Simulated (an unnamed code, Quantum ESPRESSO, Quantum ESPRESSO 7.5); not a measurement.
# Conductance against width: vacuum gaps between two Cu(111) faces

Wanted: T at the Fermi level along a series, and its decay constant, for vacuum gaps between two Cu(111) faces.

Main program and level: Quantum ESPRESSO 7.5; plane-wave DFT, PBE, PseudoDojo norm-conserving pseudopotentials (cross-check by the unnamed code with PAW datasets).

In doubt: a PseudoDojo file used here is known to give poor structures and forces, which bears on pressures, cells, forces and phonons.

## Step 1: Starting point

The cell holds 12 atoms: 12 Cu. Cell: a = 2.574 Å, b = 2.574 Å, c = 26.117 Å, α = 90.0°, β = 90.0°, γ = 60.0°. It derives from Cu. Regions: left lead, 6 atoms (6 Cu); right lead, 6 atoms (6 Cu). The structure is stacked along c, and the current runs across the ab planes.

Coordinates:

```cif
data_structure
_symmetry_space_group_name_H-M 'P 1'
_symmetry_Int_Tables_number 1
_cell_length_a 2.5739
_cell_length_b 2.5739
_cell_length_c 26.1171
_cell_angle_alpha 90.000
_cell_angle_beta 90.000
_cell_angle_gamma 60.000
_cell_volume 149.84
loop_
_atom_site_label
_atom_site_type_symbol
_atom_site_fract_x
_atom_site_fract_y
_atom_site_fract_z
_atom_site_occupancy
Cu1 Cu 0.00000 0.00000 0.00000 1
Cu2 Cu 0.33333 0.33333 0.08047 1
Cu3 Cu 0.66667 0.66667 0.16093 1
Cu4 Cu 0.00000 0.00000 0.24140 1
Cu5 Cu 0.33333 0.33333 0.32187 1
Cu6 Cu 0.66667 0.66667 0.40233 1
Cu7 Cu 0.00000 0.00000 0.51720 1
Cu8 Cu 0.33333 0.33333 0.59767 1
Cu9 Cu 0.66667 0.66667 0.67813 1
Cu10 Cu 0.00000 0.00000 0.75860 1
Cu11 Cu 0.33333 0.33333 0.83907 1
Cu12 Cu 0.66667 0.66667 0.91953 1
```

## Step 2: SCF with pw.x, 3 Å

One periodic cell holds a stretch of lead, the junction and more lead; the atoms stay as built.

j0.scf.in

```
&control
  prefix = 'j0.scf'
  outdir = './out'
  pseudo_dir = './pseudo'
  calculation = 'scf'
  tprnfor = .true.
/
&system
  ibrav = 0
  nat = 12
  ntyp = 1
  ecutwfc = 84
  ecutrho = 336
  occupations = 'smearing'
  smearing = 'mv'
  degauss = 0.01
/
&electrons
  conv_thr = 1e-07
  mixing_beta = 0.25
  electron_maxstep = 120
  mixing_mode = 'local-TF'
/
ATOMIC_SPECIES
  Cu  63.5460  Cu.dojo-sr-pbe-0.4.1-standard.upf
CELL_PARAMETERS angstrom
  2.57386868351903 0.00000000000000 0.00000000000000
  1.28693434175952 2.22903566593269 0.00000000000000
  0.00000000000000 0.00000000000000 26.11710477835262
ATOMIC_POSITIONS crystal
  Cu  0.000000000000 0.000000000000 0.000000000000
  Cu  0.333333333000 0.333333333000 0.080466613650
  Cu  0.666666667000 0.666666667000 0.160933227300
  Cu  0.000000000000 0.000000000000 0.241399840949
  Cu  0.333333333000 0.333333333000 0.321866454599
  Cu  0.666666667000 0.666666667000 0.402333068249
  Cu  0.000000000000 0.000000000000 0.517200318101
  Cu  0.333333333000 0.333333333000 0.597666931751
  Cu  0.666666667000 0.666666667000 0.678133545401
  Cu  0.000000000000 0.000000000000 0.758600159051
  Cu  0.333333333000 0.333333333000 0.839066772700
  Cu  0.666666667000 0.666666667000 0.919533386350
K_POINTS automatic
  11 11 1 0 0 0
```

Started as:

```console
$ OMP_NUM_THREADS=1 mpirun -n 8 pw.x -nk 8 -in j0.scf.in > j0.scf.out
```

Log:

```text
Program PWSCF v.7.5 starts
[citation notice left out]

     Parallel version (MPI & OpenMP), running on       8 processor cores
     Number of MPI processes:                 8
     Threads/MPI process:                     1

     MPI processes distributed on     1 nodes
[...]
Current dimensions of program PWSCF are:
     Max number of different atomic species (ntypx) = 10
     Max number of k-points (npk) =  40000
     Max angular momentum in pseudopotentials (lmaxx) =  4
     Message from routine setup:
     using ibrav=0 with symmetry is DISCOURAGED, use correct ibrav instead

     K-points division:     npool     =       8
     Subspace diagonalization in iterative solution of the eigenvalue problem:
     a serial algorithm will be used

     G-vector sticks info
     --------------------
     sticks:   dense  smooth     PW     G-vecs:    dense   smooth      PW
     Sum         559     559    163               105149   105149   17685

     Using Slab Decomposition

     bravais-lattice index     =            0
     lattice parameter (alat)  =       4.8639  a.u.
     unit-cell volume          =    1011.1720 (a.u.)^3
     number of atoms/cell      =           12
     number of atomic types    =            1
     number of electrons       =       228.00
     number of Kohn-Sham states=          137
     kinetic-energy cutoff     =      84.0000  Ry
     charge density cutoff     =     336.0000  Ry
     scf convergence threshold =      1.0E-07
     mixing beta               =       0.2500
     number of iterations used =            8  local-TF  mixing
     Exchange-correlation= PBE
                           (   1   4   3   4   0   0   0)

     celldm(1)=   4.863907  celldm(2)=   0.000000  celldm(3)=   0.000000
     celldm(4)=   0.000000  celldm(5)=   0.000000  celldm(6)=   0.000000

     crystal axes: (cart. coord. in units of alat)
               a(1) = (   1.000000   0.000000   0.000000 )
               a(2) = (   0.500000   0.866025   0.000000 )
               a(3) = (   0.000000   0.000000  10.147023 )

     reciprocal axes: (cart. coord. in units 2 pi/alat)
               b(1) = (  1.000000 -0.577350  0.000000 )
               b(2) = (  0.000000  1.154701  0.000000 )
               b(3) = (  0.000000  0.000000  0.098551 )

     PseudoPot. # 1 for Cu read from file:
     ./pseudo/Cu.dojo-sr-pbe-0.4.1-standard.upf
     Pseudo is Norm-conserving + core correction, Zval = 19.0
     Generated using ONCVPSP code by D. R. Hamann
     Using radial grid of 1492 points,  6 beta functions with:
                l(1) =   0
                l(2) =   0
                l(3) =   1
                l(4) =   1
                l(5) =   2
                l(6) =   2

     atomic species   valence    mass     pseudopotential
     Cu               19.00    63.54600     Cu( 1.00)

      6 Sym. Ops. (no inversion) found

   Cartesian axes

     site n.     atom                  positions (alat units)
         1        Cu     tau(   1) = (   0.0000000   0.0000000   0.0000000  )
         2        Cu     tau(   2) = (   0.5000000   0.2886751   0.8164966  )
         3        Cu     tau(   3) = (   1.0000000   0.5773503   1.6329932  )
         4        Cu     tau(   4) = (   0.0000000   0.0000000   2.4494897  )
         5        Cu     tau(   5) = (   0.5000000   0.2886751   3.2659863  )
         6        Cu     tau(   6) = (   1.0000000   0.5773503   4.0824829  )
         7        Cu     tau(   7) = (   0.0000000   0.0000000   5.2480435  )
         8        Cu     tau(   8) = (   0.5000000   0.2886751   6.0645401  )
         9        Cu     tau(   9) = (   1.0000000   0.5773503   6.8810367  )
        10        Cu     tau(  10) = (   0.0000000   0.0000000   7.6975333  )
        11        Cu     tau(  11) = (   0.5000000   0.2886751   8.5140299  )
        12        Cu     tau(  12) = (   1.0000000   0.5773503   9.3305264  )

     number of k points=    16  Marzari-Vanderbilt smearing, width (Ry)=  0.0100
                       cart. coord. in units 2pi/alat
        k(    1) = (   0.0000000   0.0000000   0.0000000), wk =   0.0165289
        k(    2) = (   0.0000000   0.1049728   0.0000000), wk =   0.0991736
        k(    3) = (   0.0000000   0.2099456   0.0000000), wk =   0.0991736
        k(    4) = (   0.0000000   0.3149183   0.0000000), wk =   0.0991736
        k(    5) = (   0.0000000   0.4198911   0.0000000), wk =   0.0991736
        k(    6) = (   0.0000000   0.5248639   0.0000000), wk =   0.0991736
        k(    7) = (   0.0909091   0.1574592   0.0000000), wk =   0.0991736
        k(    8) = (   0.0909091   0.2624319   0.0000000), wk =   0.1983471
        k(    9) = (   0.0909091   0.3674047   0.0000000), wk =   0.1983471
        k(   10) = (   0.0909091   0.4723775   0.0000000), wk =   0.1983471
[...]
k(   16) = (   0.2727273  -0.5773503   0.0000000), wk =   0.0991736

     Dense  grid:   105149 G-vectors     FFT dimensions: (  30,  30, 288)

     Estimated max dynamical RAM per process >     302.57 MB

     Estimated total dynamical RAM >       2.19 GB

     Initial potential from superposition of free atoms

     starting charge     227.9962, renormalised to     228.0000
     Starting wfcs are  120 randomized atomic wfcs +   17 random wfcs

     total cpu time spent up to now is        2.9 secs

     per-process dynamical memory:   175.3 Mb

     Self-consistent Calculation

     iteration #  1     ecut=    84.00 Ry     beta= 0.25
     Davidson diagonalization with overlap
     ethr =  1.00E-02,  avg # of iterations =  3.0

     total cpu time spent up to now is       11.2 secs

     total energy              =   -4550.71163918 Ry
     estimated scf accuracy    <       3.01563126 Ry

     iteration #  2     ecut=    84.00 Ry     beta= 0.25
[...]
total energy              =   -4550.34907398 Ry
     estimated scf accuracy    <       1.12592407 Ry

     iteration #  3     ecut=    84.00 Ry     beta= 0.25
[...]
total energy              =   -4550.54625915 Ry
     estimated scf accuracy    <       0.02992295 Ry

     iteration #  4     ecut=    84.00 Ry     beta= 0.25
[...]
total energy              =   -4550.54246142 Ry
     estimated scf accuracy    <       0.02081350 Ry

     iteration #  5     ecut=    84.00 Ry     beta= 0.25
[...]
total energy              =   -4550.54300209 Ry
     estimated scf accuracy    <       0.00726382 Ry

[...]
13.3425  13.3426  13.3455  13.3593  13.3692  13.3779  13.3820  13.4041
    13.4118  13.4279  13.4338  13.4402  13.4606  13.4646  13.4963  13.5044
    13.5224  13.5930  13.6074  13.6677  13.7103  13.7211  13.7234  13.9530
    13.9581  13.9755  14.0141  14.0226  14.0809  14.0894  14.1403  14.1420
    14.1867  14.2143  14.2493  14.3184  14.3288  14.4282  14.4868  14.5330
    14.5999  14.6134  14.6837  14.6979  14.7827  15.2634  15.3571  16.1011
    18.5344  20.7047  21.3890  23.7572  24.3300  27.3755  27.8463  31.3321
    31.7441  33.7709  33.9305  34.1723  34.5627  34.8390  35.3600  35.5985
    35.7792

          k = 0.0000 0.2099 0.0000 ( 13106 PWs)   bands (ev):

   -96.3611 -96.3611 -96.3568 -96.3563 -96.3528 -96.3515 -96.3494 -96.3458
   -96.3159 -96.3159 -96.0553 -96.0553 -53.7902 -53.7864 -53.7775 -53.7677
   -53.7600 -53.7553 -53.7503 -53.7469 -53.7435 -53.7415 -53.7364 -53.7364
   -53.7364 -53.7349 -53.7316 -53.7309 -53.7297 -53.7248 -53.7242 -53.7214
   -53.7188 -53.7167 -53.7140 -53.7090 -53.7067 -53.7061 -53.6994 -53.6993
   -53.6861 -53.6861 -53.4622 -53.4620 -53.4458 -53.4457 -53.4110 -53.4095
     7.9884   8.1653   8.4111   8.8426   9.1907   9.8579  10.2080  10.9708
    11.2105  11.6644  11.7138  11.8295  12.6392  12.7043  12.7951  12.8240
    12.8494  12.8952  12.9115  12.9790  13.0101  13.0386  13.0717  13.1669
    13.2032  13.2486  13.2991  13.3641  13.3932  13.4279  13.4347  13.4444
    13.4510  13.4932  13.5026  13.5240  13.5743  13.5889  13.6121  13.6217
    13.6541  13.6565  13.6670  13.7030  13.7503  13.7530  13.8153  13.8343
    13.8750  13.9136  13.9458  14.0168  14.0190  14.0975  14.1624  14.1677
    14.2200  14.2747  14.3047  14.3492  14.4019  14.4396  14.5342  14.6343
    14.6824  14.7123  14.7550  14.9742  15.3242  16.1806  16.3658  17.5276
    19.0848  21.2151  21.8592  24.3923  24.8936  27.9982  28.3915  29.4687
    29.6658  29.8401  30.2786  30.5848  31.3782  31.6640  31.9691  32.3644
    32.8611

          k = 0.0000 0.3149 0.0000 ( 13134 PWs)   bands (ev):

   -96.3583 -96.3583 -96.3539 -96.3536 -96.3505 -96.3496 -96.3475 -96.3442
   -96.3136 -96.3136 -96.0530 -96.0530 -53.7854 -53.7835 -53.7800 -53.7782
   -53.7738 -53.7731 -53.7698 -53.7656 -53.7597 -53.7576 -53.7520 -53.7433
   -53.7423 -53.7423 -53.7369 -53.7360 -53.7353 -53.7296 -53.7285 -53.7262
   -53.7234 -53.7227 -53.7213 -53.7187 -53.7184 -53.7120 -53.7042 -53.7041
   -53.6914 -53.6914 -53.4830 -53.4828 -53.4511 -53.4510 -53.4088 -53.4075
     9.1719   9.3273   9.5485   9.9130  10.2188  10.7362  11.0311  11.5127
    11.7881  11.9798  12.1728  12.1970  12.3182  12.3692  12.4474  12.5391
    12.6432  12.7598  12.8117  12.8329  12.9052  12.9683  12.9834  13.0221
    13.0471  13.2333  13.2709  13.3684  13.4015  13.4323  13.4396  13.4426
    13.4737  13.4923  13.5387  13.5789  13.5875  13.6572  13.6827  13.7882
    13.8207  13.8607  13.9157  13.9746  14.0285  14.0339  14.0475  14.0744
    14.1039  14.1064  14.1155  14.1559  14.2160  14.2335  14.2748  14.3253
    14.3667  14.4118  14.4188  14.4626  14.4627  14.5453  14.5527  14.6352
    14.7051  14.7200  15.0974  15.5115  16.0413  17.1820  17.5344  19.1885
    19.8918  22.1716  22.6835  24.9473  25.5223  25.6205  25.9406  26.2302
    26.4385  26.6536  27.4524  27.7446  28.8566  29.0031  29.2617  29.5307
    30.7048

          k = 0.0000 0.4199 0.0000 ( 13140 PWs)   bands (ev):

   -96.3557 -96.3557 -96.3511 -96.3510 -96.3484 -96.3480 -96.3457 -96.3430
   -96.3115 -96.3114 -96.0508 -96.0508 -53.7984 -53.7979 -53.7932 -53.7922
   -53.7897 -53.7868 -53.7841 -53.7782 -53.7656 -53.7618 -53.7542 -53.7478
   -53.7478 -53.7477 -53.7424 -53.7418 -53.7405 -53.7359 -53.7344 -53.7319
   -53.7307 -53.7284 -53.7277 -53.7229 -53.7225 -53.7161 -53.7059 -53.7058
   -53.6962 -53.6962 -53.5020 -53.5018 -53.4560 -53.4558 -53.4067 -53.4057
    10.4934  10.5894  10.7483  10.9329  11.1157  11.3199  11.4793  11.6407
    11.8510  12.0154  12.0706  12.1145  12.1541  12.1969  12.2589  12.3182
    12.4500  12.5778  12.6997  12.8896  13.0049  13.1346  13.1743  13.2383
    13.2871  13.3162  13.3333  13.3484  13.3673  13.4071  13.4246  13.4710
    13.5055  13.5611  13.6305  13.7745  13.8224  13.8740  13.9295  14.0387
    14.0750  14.2216  14.2830  14.3160  14.3954  14.4160  14.4325  14.4445
    14.4585  14.4631  14.4949  14.5021  14.5275  14.5397  14.5506  14.5757
    14.5826  14.6223  14.6454  14.6821  14.6862  14.7027  14.7253  14.7573
    14.7610  14.9048  15.6451  16.3254  17.0808  18.2355  18.9423  20.3388
    21.2167  21.5753  21.8355  22.2223  22.8832  23.5738  23.8102  24.1028
    24.4110  24.8633  25.3490  25.8210  26.8157  27.1906  27.4813  27.7870
    29.0370

          k = 0.0000 0.5249 0.0000 ( 13162 PWs)   bands (ev):

   -96.3542 -96.3542 -96.3494 -96.3493 -96.3473 -96.3472 -96.3445 -96.3424
   -96.3102 -96.3102 -96.0496 -96.0495 -53.8095 -53.8091 -53.8035 -53.8010
   -53.8001 -53.7982 -53.7934 -53.7911 -53.7642 -53.7641 -53.7511 -53.7510
   -53.7502 -53.7467 -53.7456 -53.7436 -53.7420 -53.7399 -53.7374 -53.7362
   -53.7333 -53.7318 -53.7302 -53.7259 -53.7249 -53.7189 -53.7068 -53.7068
   -53.6990 -53.6990 -53.5133 -53.5131 -53.4589 -53.4587 -53.4054 -53.4047
    11.1884  11.2719  11.4142  11.4564  11.5057  11.5525  11.5876  11.6557
    11.7730  11.9057  11.9361  11.9847  12.0489  12.0750  12.1349  12.2036
    12.3375  12.4980  12.6590  12.8958  13.0511  13.1749  13.2318  13.2622
    13.2831  13.2839  13.3291  13.3481  13.4421  13.4522  13.4991  13.5929
    13.7452  13.7971  13.8620  13.9299  14.0068  14.0925  14.1080  14.2876
    14.3981  14.4204  14.5626  14.5801  14.5982  14.6133  14.6221  14.6269
    14.6376  14.6435  14.6536  14.6722  14.6900  14.7022  14.7207  14.7459
    14.7493  14.7716  14.9274  14.9293  15.0672  15.3601  15.7819  16.0651
    16.2279  16.3695  16.6495  17.3849  17.6058  18.3094  18.3657  18.6018
    20.0156  20.2439  20.3559  21.0505  21.3677  22.2292  22.8067  23.3649
    23.4375  23.9952  24.3013  24.8210  25.7455  26.1886  26.5836  26.9850
    28.0220

[...]
the Fermi energy is    16.2432 ev

!    total energy              =   -4550.54400993 Ry
     estimated scf accuracy    <          2.2E-09 Ry
     smearing contrib. (-TS)   =      -0.00009952 Ry
     internal energy E=F+TS    =   -4550.54391040 Ry

     The total energy is F=E-TS. E is the sum of the following terms:
     one-electron contribution =   -2833.75392167 Ry
     hartree contribution      =    1543.75954411 Ry
     xc contribution           =    -559.62204649 Ry
     ewald contribution        =   -2700.92748635 Ry

     convergence has been achieved in  13 iterations

     Forces acting on atoms (cartesian axes, Ry/au):

     atom    1 type  1   force =     0.00000000    0.00000000    0.00115403
     atom    2 type  1   force =     0.00000000    0.00000000   -0.00107652
     atom    3 type  1   force =     0.00000000    0.00000000    0.00036433
     atom    4 type  1   force =     0.00000000    0.00000000    0.00021762
     atom    5 type  1   force =     0.00000000    0.00000000    0.00504718
     atom    6 type  1   force =     0.00000000    0.00000000    0.01988201
     atom    7 type  1   force =     0.00000000    0.00000000   -0.01984913
     atom    8 type  1   force =     0.00000000    0.00000000   -0.00504148
     atom    9 type  1   force =     0.00000000    0.00000000   -0.00024628
     atom   10 type  1   force =     0.00000000    0.00000000   -0.00039835
     atom   11 type  1   force =     0.00000000    0.00000000    0.00107234
     atom   12 type  1   force =     0.00000000    0.00000000   -0.00112575

     Total force =     0.029077     Total SCF correction =     0.000304

[...]
=------------------------------------------------------------------------------=
   JOB DONE.
=------------------------------------------------------------------------------=
```

Run time: 1.8 min. Hardware: 8 MPI ranks of Arm Neoverse V2, shared host; peak memory 2.8 GiB.

Numbers from this step:

| Quantity | Value |
| --- | --- |
| free energy | -61913.3053 eV |
| Fermi energy | 16.24 eV |

The run needed 13 iterations to bring the estimated error under 1e-07 Ry; the largest force on any atom, held or free, is 0.51 eV/Å.

(Part 1 of 6 ends here.)

[Logs are printed without paths, hosts, clocks, repeated set-up lines and the standing remarks that a program may print on its own settings, such as how far it seeks lower states.]

[Hosts, paths, dates, database ids (printed as entryN), source tags and the programs' standing remarks are cut or masked in the printed files.]

[Maps of the electrostatic potential energy from the unnamed code leave out the sawtooth potential of an applied field or a dipole correction, so their vacuum need not be flat; planar profiles and work functions include it.]
